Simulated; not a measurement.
Two G0W0 runs on SnS (puckered layers in the stacking of the orthorhombic crystal).

The cell holds 12 atoms: 6 Sn and 6 S. Cell: a = 4.264 Å, b = 4.019 Å, c = 51.300 Å, α = 90.0°, β = 90.0°, γ = 90.0°. Regions: layer 1, 4 atoms (2 Sn and 2 S); layer 2, 4 atoms (2 Sn and 2 S); layer 3, 4 atoms (2 Sn and 2 S). Vacuum lies along c.

```xyz
12
Lattice="4.2640 0.0000 0.0000 0.0000 4.0191 0.0000 0.0000 0.0000 51.3000" Properties=species:S:1:pos:R:3
Sn    0.4433    1.0048   18.6330
Sn    2.5985    3.0143   21.5427
S     2.2359    3.0143   18.9477
S     0.1067    1.0048   21.2208
Sn    3.8127    3.0143   27.1131
Sn    1.6807    1.0048   24.1869
S     2.0598    1.0048   26.7959
S     4.1918    3.0143   24.5041
Sn    0.4665    1.0048   29.7573
Sn    2.5753    3.0143   32.6670
S     2.2387    3.0143   30.0792
S     0.1039    1.0048   32.3523
```

The structure was relaxed with PBE-D3(BJ). The runs that relaxed it are not among those shown. PAW set soft_2, made with PBE.

The first (start PBE, 6×6×1 mesh, 1704 empty bands, screening to 90 eV; 1 × NVIDIA H100 80GB HBM3 (shared by 6 runs) with 3 threads of AMD EPYC 7R13 (Zen 3), shared host) gave, on its mesh: starting gap 0.97 eV, G0W0 gap 1.36 eV, mean of 1 + 4πα/V (set by the cell height) 4.20, 13 min.

The second gave: starting gap 0.97 eV, G0W0 gap 1.24 eV, mean of 1 + 4πα/V (set by the cell height) 4.23, 3.6 min.

Q: What was changed in the input? Choose among start, files, mesh, bands and cutoff, frequency model or another key.

Changed: empty bands from 1704 to 705 and screening cutoff (eV) from 90.0 to 50. The starting gap stayed, which rules out the functional and points to the GW step. Other changes could give like numbers; this is the one that was made.

Limits: not at the basis limit; coarse mesh for a sheet; no spin-orbit coupling.

[Paths, hosts, dates, memory and timing lines, banners, echoed tables and standing remarks are left out of the program output.]

[Logs are printed without paths, hosts, clocks, repeated set-up lines and the standing remarks that a program may print on its own settings, such as how far it seeks lower states.]

[Runs of the session that timed out or met a known fault of the program may be left out.]

[Cells called generated may have been cut or substituted from an entry of the Crystallography Open Database or the Materials Project.]

[Hosts, paths, dates, database ids (printed as entryN), source tags and the programs' standing remarks are cut or masked in the printed files.]
